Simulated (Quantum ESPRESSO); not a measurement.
# 1T-CoCl2, 1 layer: solver and mixing choices, part 4 of 6

Aim: which eigensolver and mixing brings 1T-CoCl2, 1 layer to self-consistency fastest, and whether the result stays the same.

Quantum ESPRESSO 7.5; plane-wave DFT, PBE, GBRV ultrasoft pseudopotentials.

So far. Step 5 (Ground state: david, TF mixing, beta 0.4, history 8): Counted from each run's own zero (the Fermi level), the vacuum level differs from the first run's by +1 meV. Step 6 (SCF with pw.x: david, local-TF mixing, beta 0.7 …): Counted from each run's own zero (the Fermi level), the vacuum level differs from the first run's by -1 meV.

**7. SCF with pw.x: david, local-TF mixing, beta 0.2, history 8**

Contents of c5.in:

```
&control
  prefix = 'c5'
  outdir = './out'
  pseudo_dir = './pseudo'
  calculation = 'scf'
  tprnfor = .true.
/
&system
  ibrav = 0
  nat = 3
  ntyp = 2
  ecutwfc = 40
  ecutrho = 200
  occupations = 'smearing'
  smearing = 'fd'
  degauss = 0.004
  assume_isolated = 'esm'
  esm_bc = 'bc1'
  nspin = 2
  starting_magnetization(2) = 0.5
/
&electrons
  conv_thr = 1e-07
  mixing_beta = 0.2
  electron_maxstep = 80
  mixing_mode = 'local-TF'
  diagonalization = 'david'
  mixing_ndim = 8
/
ATOMIC_SPECIES
  Cl  35.4500  cl_pbe_v1.4.uspp.F.UPF
  Co  58.9332  co_pbe_v1.2.uspp.F.UPF
CELL_PARAMETERS angstrom
  3.54000000000000 0.00000000000000 0.00000000000000
  -1.77000000000000 3.06572992939691 0.00000000000000
  0.00000000000000 0.00000000000000 18.81875671820065
ATOMIC_POSITIONS crystal
  Cl  0.666666666667 0.333333333333 -0.048322977587
  Co  0.000000000000 0.000000000000 0.000000000000
  Cl  0.333333333333 0.666666666667 0.048322977587
K_POINTS automatic
  12 12 1 0 0 0
```

Command:

```bash
$ OMP_NUM_THREADS=1 mpirun -n 4 pw.x -nk 4 -in c5.in > c5.out
```

What it wrote:

```text
[banner, memory and clock lines left out]
Program PWSCF v.7.5 starts
[...]
Message from routine setup:
[...]
number of electrons       =        31.00
     number of Kohn-Sham states=           20
     kinetic-energy cutoff     =      40.0000  Ry
     charge density cutoff     =     200.0000  Ry
[...]
number of k points=    19  Fermi-Dirac smearing, width (Ry)=  0.0040
[...]
Dense  grid:    65645 G-vectors     FFT dimensions: (  32,  32, 162)
[...]
negative rho (up, down):  1.571E-02 1.606E-02
     Starting wfcs are   21 randomized atomic wfcs
[...]
negative rho (up, down):  1.853E-02 1.916E-02
[...]
estimated scf accuracy    <       4.22467828 Ry
     total magnetization       =     4.19 Bohr mag/cell
     absolute magnetization    =     4.44 Bohr mag/cell
[...]
negative rho (up, down):  2.367E-02 2.348E-02
[...]
estimated scf accuracy    <       2.07976746 Ry
     total magnetization       =     3.02 Bohr mag/cell
     absolute magnetization    =     3.91 Bohr mag/cell
[...]
negative rho (up, down):  2.508E-02 2.448E-02
[...]
estimated scf accuracy    <       0.24600513 Ry
     total magnetization       =     3.00 Bohr mag/cell
     absolute magnetization    =     3.18 Bohr mag/cell
[...]
negative rho (up, down):  2.380E-02 2.300E-02
[...]
estimated scf accuracy    <       0.16752015 Ry
     total magnetization       =     2.95 Bohr mag/cell
     absolute magnetization    =     3.06 Bohr mag/cell
[...]
negative rho (up, down):  2.450E-02 2.342E-02
[...]
estimated scf accuracy    <       0.04746950 Ry
     total magnetization       =     2.91 Bohr mag/cell
     absolute magnetization    =     2.97 Bohr mag/cell
[...]
negative rho (up, down):  2.460E-02 2.358E-02
[...]
estimated scf accuracy    <       0.10103220 Ry
     total magnetization       =     1.67 Bohr mag/cell
     absolute magnetization    =     1.84 Bohr mag/cell
[...]
negative rho (up, down):  2.372E-02 2.277E-02
[...]
estimated scf accuracy    <       0.08156193 Ry
     total magnetization       =     1.94 Bohr mag/cell
     absolute magnetization    =     2.07 Bohr mag/cell
[...]
negative rho (up, down):  2.086E-02 2.030E-02
[...]
estimated scf accuracy    <       0.06488255 Ry
     total magnetization       =     1.69 Bohr mag/cell
     absolute magnetization    =     1.85 Bohr mag/cell
[...]
negative rho (up, down):  2.109E-02 2.045E-02
[...]
estimated scf accuracy    <       0.00445634 Ry
     total magnetization       =     1.19 Bohr mag/cell
     absolute magnetization    =     1.34 Bohr mag/cell
[...]
negative rho (up, down):  2.102E-02 2.039E-02
[...]
estimated scf accuracy    <       0.00687193 Ry
     total magnetization       =     1.19 Bohr mag/cell
     absolute magnetization    =     1.29 Bohr mag/cell
[...]
negative rho (up, down):  2.028E-02 1.979E-02
[...]
estimated scf accuracy    <       0.00673929 Ry
     total magnetization       =     1.17 Bohr mag/cell
     absolute magnetization    =     1.27 Bohr mag/cell
[...]
negative rho (up, down):  2.183E-02 2.120E-02
[...]
estimated scf accuracy    <       0.00992117 Ry
     total magnetization       =     1.18 Bohr mag/cell
     absolute magnetization    =     1.26 Bohr mag/cell
[...]
negative rho (up, down):  2.173E-02 2.103E-02
[...]
estimated scf accuracy    <       0.00815358 Ry
     total magnetization       =     1.38 Bohr mag/cell
     absolute magnetization    =     1.45 Bohr mag/cell
[...]
negative rho (up, down):  2.033E-02 1.941E-02
[...]
estimated scf accuracy    <       0.00974918 Ry
     total magnetization       =     1.42 Bohr mag/cell
     absolute magnetization    =     1.50 Bohr mag/cell
[...]
negative rho (up, down):  1.757E-02 1.675E-02
[...]
estimated scf accuracy    <       0.01009320 Ry
     total magnetization       =     1.36 Bohr mag/cell
     absolute magnetization    =     1.45 Bohr mag/cell
[...]
negative rho (up, down):  1.722E-02 1.645E-02
[...]
estimated scf accuracy    <       0.00259390 Ry
     total magnetization       =     1.01 Bohr mag/cell
     absolute magnetization    =     1.08 Bohr mag/cell
[...]
negative rho (up, down):  1.651E-02 1.581E-02
[...]
estimated scf accuracy    <       0.00053180 Ry
     total magnetization       =     1.00 Bohr mag/cell
     absolute magnetization    =     1.07 Bohr mag/cell
[...]
negative rho (up, down):  1.599E-02 1.534E-02
[...]
estimated scf accuracy    <       0.00082916 Ry
     total magnetization       =     1.00 Bohr mag/cell
     absolute magnetization    =     1.05 Bohr mag/cell
[...]
negative rho (up, down):  1.557E-02 1.493E-02
[...]
estimated scf accuracy    <       0.00077936 Ry
     total magnetization       =     1.00 Bohr mag/cell
     absolute magnetization    =     1.04 Bohr mag/cell
[...]
negative rho (up, down):  1.527E-02 1.469E-02
[...]
estimated scf accuracy    <       0.00018159 Ry
     total magnetization       =     1.00 Bohr mag/cell
     absolute magnetization    =     1.05 Bohr mag/cell
[...]
negative rho (up, down):  1.514E-02 1.459E-02
[...]
estimated scf accuracy    <       0.00009882 Ry
     total magnetization       =     1.00 Bohr mag/cell
     absolute magnetization    =     1.04 Bohr mag/cell
[...]
negative rho (up, down):  1.501E-02 1.447E-02
[...]
estimated scf accuracy    <       0.00014237 Ry
     total magnetization       =     1.00 Bohr mag/cell
     absolute magnetization    =     1.04 Bohr mag/cell
[...]
negative rho (up, down):  1.496E-02 1.443E-02
[...]
estimated scf accuracy    <       0.00001282 Ry
     total magnetization       =     1.00 Bohr mag/cell
     absolute magnetization    =     1.04 Bohr mag/cell
[...]
negative rho (up, down):  1.499E-02 1.445E-02
[...]
estimated scf accuracy    <       0.00001525 Ry
     total magnetization       =     1.00 Bohr mag/cell
     absolute magnetization    =     1.04 Bohr mag/cell
[...]
negative rho (up, down):  1.496E-02 1.443E-02
[...]
estimated scf accuracy    <       0.00000283 Ry
     total magnetization       =     1.00 Bohr mag/cell
     absolute magnetization    =     1.04 Bohr mag/cell
[...]
negative rho (up, down):  1.495E-02 1.442E-02
[...]
estimated scf accuracy    <       0.00000131 Ry
     total magnetization       =     1.00 Bohr mag/cell
     absolute magnetization    =     1.04 Bohr mag/cell
[...]
negative rho (up, down):  1.495E-02 1.444E-02
[...]
estimated scf accuracy    <       0.00000077 Ry
     total magnetization       =     1.00 Bohr mag/cell
     absolute magnetization    =     1.04 Bohr mag/cell
[...]
negative rho (up, down):  1.496E-02 1.446E-02
[...]
estimated scf accuracy    <       0.00000096 Ry
     total magnetization       =     1.00 Bohr mag/cell
     absolute magnetization    =     1.04 Bohr mag/cell
[...]
negative rho (up, down):  1.496E-02 1.446E-02
[...]
estimated scf accuracy    <       0.00000067 Ry
     total magnetization       =     1.00 Bohr mag/cell
     absolute magnetization    =     1.04 Bohr mag/cell
[...]
negative rho (up, down):  1.498E-02 1.447E-02
[...]
estimated scf accuracy    <       0.00000061 Ry
     total magnetization       =     1.00 Bohr mag/cell
     absolute magnetization    =     1.04 Bohr mag/cell
[...]
negative rho (up, down):  1.498E-02 1.448E-02
[...]
estimated scf accuracy    <       0.00000031 Ry
     total magnetization       =     1.00 Bohr mag/cell
     absolute magnetization    =     1.04 Bohr mag/cell
[...]
negative rho (up, down):  1.500E-02 1.450E-02
[...]
the Fermi energy is    -5.0088 ev
!    total energy              =    -365.10144371 Ry
     estimated scf accuracy    <       0.00000008 Ry
     smearing contrib. (-TS)   =      -0.00127594 Ry
     internal energy E=F+TS    =    -365.10016776 Ry
[...]
one-electron contribution =     295.43127201 Ry
     hartree contribution      =    -150.28413505 Ry
     xc contribution           =     -51.76853908 Ry
     ewald contribution        =    -458.47876564 Ry
     total magnetization       =     1.00 Bohr mag/cell
     absolute magnetization    =     1.04 Bohr mag/cell
     convergence has been achieved in  32 iterations
     negative rho (up, down):  1.500E-02 1.450E-02
[...]
Total force =     0.174903     Total SCF correction =     0.000484
[...]
```

The job ended after 2.9 min (4 MPI ranks of Arm Neoverse N1, shared host; peak memory 0.66 GiB).

This step gave:

| Item | Value |
| --- | --- |
| Fermi energy | -5.009 eV |
| vacuum line at the lower end of the cell, over the Fermi level | 5.009 eV |
| vacuum line at the upper end of the cell, over the Fermi level | 5.009 eV |

The program's own clock; routines nest. Time by routine:

```
   routine  wall time (s)  calls
     PWSCF            176      1
 electrons          172.8      1
   c_bands          114.8     32
   cegterg          96.37    320
     h_psi           77.9   2000
      fftw          74.89  42032
  vloc_psi           68.8   2000
  sum_band          25.76     32
   mix_rho          18.61     32
      ffts          11.34   3943
      newd           7.11     33
  v_of_rho           6.25     33
    calbec           5.91   2360
add_vuspsi           4.52   2000
```

Counted from each run's own zero (the Fermi level), the vacuum level differs from the first run's by +6 meV.

**8. Ground state: david, local-TF mixing, beta 0.4, history 4**

c6.in, as its differences from the input of step 7:

```diff
@@ -1,3 +1,3 @@
 &control
-  prefix = 'c5'
+  prefix = 'c6'
   outdir = './out'
@@ -23,3 +23,3 @@
   conv_thr = 1e-07
-  mixing_beta = 0.2
+  mixing_beta = 0.4
   electron_maxstep = 80
@@ -27,3 +27,3 @@
   diagonalization = 'david'
-  mixing_ndim = 8
+  mixing_ndim = 4
 /
```

Command:

```bash
$ OMP_NUM_THREADS=1 mpirun -n 4 pw.x -nk 4 -in c6.in > c6.out
```

What it wrote:

```text
[banner, memory and clock lines left out]
Program PWSCF v.7.5 starts
[...]
Message from routine setup:
[...]
number of electrons       =        31.00
     number of Kohn-Sham states=           20
     kinetic-energy cutoff     =      40.0000  Ry
     charge density cutoff     =     200.0000  Ry
[...]
number of k points=    19  Fermi-Dirac smearing, width (Ry)=  0.0040
[...]
Dense  grid:    65645 G-vectors     FFT dimensions: (  32,  32, 162)
[...]
negative rho (up, down):  1.571E-02 1.606E-02
     Starting wfcs are   21 randomized atomic wfcs
[...]
negative rho (up, down):  2.161E-02 2.332E-02
[...]
estimated scf accuracy    <       4.22467828 Ry
     total magnetization       =     4.19 Bohr mag/cell
     absolute magnetization    =     4.44 Bohr mag/cell
[...]
negative rho (up, down):  2.467E-02 2.507E-02
[...]
estimated scf accuracy    <       0.89276277 Ry
     total magnetization       =     3.00 Bohr mag/cell
     absolute magnetization    =     3.51 Bohr mag/cell
[...]
negative rho (up, down):  2.404E-02 2.322E-02
[...]
estimated scf accuracy    <       0.19174364 Ry
     total magnetization       =     3.00 Bohr mag/cell
     absolute magnetization    =     3.11 Bohr mag/cell
[...]
negative rho (up, down):  2.420E-02 2.300E-02
[...]
estimated scf accuracy    <       0.05710394 Ry
     total magnetization       =     2.99 Bohr mag/cell
     absolute magnetization    =     3.06 Bohr mag/cell
[...]
negative rho (up, down):  2.467E-02 2.352E-02
[...]
estimated scf accuracy    <       0.04300457 Ry
     total magnetization       =     2.01 Bohr mag/cell
     absolute magnetization    =     2.14 Bohr mag/cell
[...]
negative rho (up, down):  2.373E-02 2.264E-02
[...]
estimated scf accuracy    <       0.04512857 Ry
     total magnetization       =     2.31 Bohr mag/cell
     absolute magnetization    =     2.41 Bohr mag/cell
[...]
negative rho (up, down):  1.873E-02 1.877E-02
[...]
estimated scf accuracy    <       0.03525255 Ry
     total magnetization       =     1.79 Bohr mag/cell
     absolute magnetization    =     1.94 Bohr mag/cell
[...]
negative rho (up, down):  1.921E-02 1.909E-02
[...]
estimated scf accuracy    <       0.18019378 Ry
     total magnetization       =     0.30 Bohr mag/cell
     absolute magnetization    =     0.39 Bohr mag/cell
[...]
negative rho (up, down):  1.928E-02 1.908E-02
[...]
estimated scf accuracy    <       0.14075597 Ry
     total magnetization       =     0.75 Bohr mag/cell
     absolute magnetization    =     0.78 Bohr mag/cell
[...]
negative rho (up, down):  2.097E-02 2.010E-02
[...]
estimated scf accuracy    <       0.10760552 Ry
     total magnetization       =     0.80 Bohr mag/cell
     absolute magnetization    =     0.82 Bohr mag/cell
[...]
negative rho (up, down):  2.058E-02 1.982E-02
[...]
estimated scf accuracy    <       0.02951614 Ry
     total magnetization       =     1.06 Bohr mag/cell
     absolute magnetization    =     1.16 Bohr mag/cell
[...]
negative rho (up, down):  2.031E-02 1.958E-02
[...]
estimated scf accuracy    <       0.01056403 Ry
     total magnetization       =     1.00 Bohr mag/cell
     absolute magnetization    =     1.09 Bohr mag/cell
[...]
negative rho (up, down):  1.938E-02 1.879E-02
[...]
estimated scf accuracy    <       0.01683571 Ry
     total magnetization       =     1.02 Bohr mag/cell
     absolute magnetization    =     1.10 Bohr mag/cell
[...]
negative rho (up, down):  1.782E-02 1.728E-02
[...]
estimated scf accuracy    <       0.00288376 Ry
     total magnetization       =     1.00 Bohr mag/cell
     absolute magnetization    =     1.07 Bohr mag/cell
[...]
negative rho (up, down):  1.737E-02 1.683E-02
[...]
estimated scf accuracy    <       0.00042561 Ry
     total magnetization       =     1.00 Bohr mag/cell
     absolute magnetization    =     1.05 Bohr mag/cell
[...]
negative rho (up, down):  1.713E-02 1.656E-02
[...]
estimated scf accuracy    <       0.00011422 Ry
     total magnetization       =     1.00 Bohr mag/cell
     absolute magnetization    =     1.04 Bohr mag/cell
[...]
negative rho (up, down):  1.620E-02 1.561E-02
[...]
estimated scf accuracy    <       0.00004866 Ry
     total magnetization       =     1.00 Bohr mag/cell
     absolute magnetization    =     1.04 Bohr mag/cell
[...]
negative rho (up, down):  1.609E-02 1.551E-02
[...]
estimated scf accuracy    <       0.00001598 Ry
     total magnetization       =     1.00 Bohr mag/cell
     absolute magnetization    =     1.04 Bohr mag/cell
[...]
negative rho (up, down):  1.582E-02 1.524E-02
[...]
estimated scf accuracy    <       0.00001068 Ry
     total magnetization       =     1.00 Bohr mag/cell
     absolute magnetization    =     1.04 Bohr mag/cell
[...]
negative rho (up, down):  1.510E-02 1.460E-02
[...]
estimated scf accuracy    <       0.00000756 Ry
     total magnetization       =     1.00 Bohr mag/cell
     absolute magnetization    =     1.04 Bohr mag/cell
[...]
negative rho (up, down):  1.501E-02 1.452E-02
[...]
estimated scf accuracy    <       0.00000202 Ry
     total magnetization       =     1.00 Bohr mag/cell
     absolute magnetization    =     1.04 Bohr mag/cell
[...]
negative rho (up, down):  1.500E-02 1.451E-02
[...]
estimated scf accuracy    <       0.00000084 Ry
     total magnetization       =     1.00 Bohr mag/cell
     absolute magnetization    =     1.04 Bohr mag/cell
[...]
negative rho (up, down):  1.498E-02 1.449E-02
[...]
estimated scf accuracy    <       0.00000032 Ry
     total magnetization       =     1.00 Bohr mag/cell
     absolute magnetization    =     1.04 Bohr mag/cell
[...]
negative rho (up, down):  1.500E-02 1.451E-02
[...]
the Fermi energy is    -5.0044 ev
!    total energy              =    -365.10144369 Ry
     estimated scf accuracy    <       0.00000007 Ry
     smearing contrib. (-TS)   =      -0.00127599 Ry
     internal energy E=F+TS    =    -365.10016770 Ry
[...]
one-electron contribution =     295.43658256 Ry
     hartree contribution      =    -150.28930353 Ry
     xc contribution           =     -51.76868109 Ry
     ewald contribution        =    -458.47876564 Ry
     total magnetization       =     1.00 Bohr mag/cell
     absolute magnetization    =     1.04 Bohr mag/cell
     convergence has been achieved in  24 iterations
     negative rho (up, down):  1.500E-02 1.451E-02
[...]
Total force =     0.175185     Total SCF correction =     0.000534
[...]
```

Run time: 2.3 min. Hardware: 4 MPI ranks; peak memory 0.62 GiB; 9.3 min of CPU time.

Numbers from this step:

| Item | Value |
| --- | --- |
| Fermi energy | -5.004 eV |
| site moments | 0.0541, 0.8482, 0.0541 μB |
| vacuum line at the lower end of the cell, over the Fermi level | 5.004 eV |
| vacuum line at the upper end of the cell, over the Fermi level | 5.004 eV |

The program's own clock; routines nest. Time by routine:

```
   routine  wall time (s)  calls
     PWSCF          138.4      1
 electrons          135.2      1
   c_bands          91.85     24
   cegterg          75.88    240
     h_psi          61.09   1780
      fftw          58.28  32646
  vloc_psi          53.81   1780
  sum_band          19.33     24
   mix_rho          13.91     24
      ffts           8.43   2927
      newd           5.06     25
  v_of_rho           5.03     25
    calbec           4.69   2060
add_vuspsi           3.62   1780
```

Counted from each run's own zero (the Fermi level), the vacuum level differs from the first run's by +2 meV.

(Continued in part 5 of 6.)

[Logs are printed without paths, hosts, clocks, repeated set-up lines and the standing remarks that a program may print on its own settings, such as how far it seeks lower states.]

[Hosts, paths, dates, database ids (printed as entryN), source tags and the programs' standing remarks are cut or masked in the printed files.]

[Maps of the electrostatic potential energy from the unnamed code leave out the sawtooth potential of an applied field or a dipole correction, so their vacuum need not be flat; planar profiles and work functions include it.]
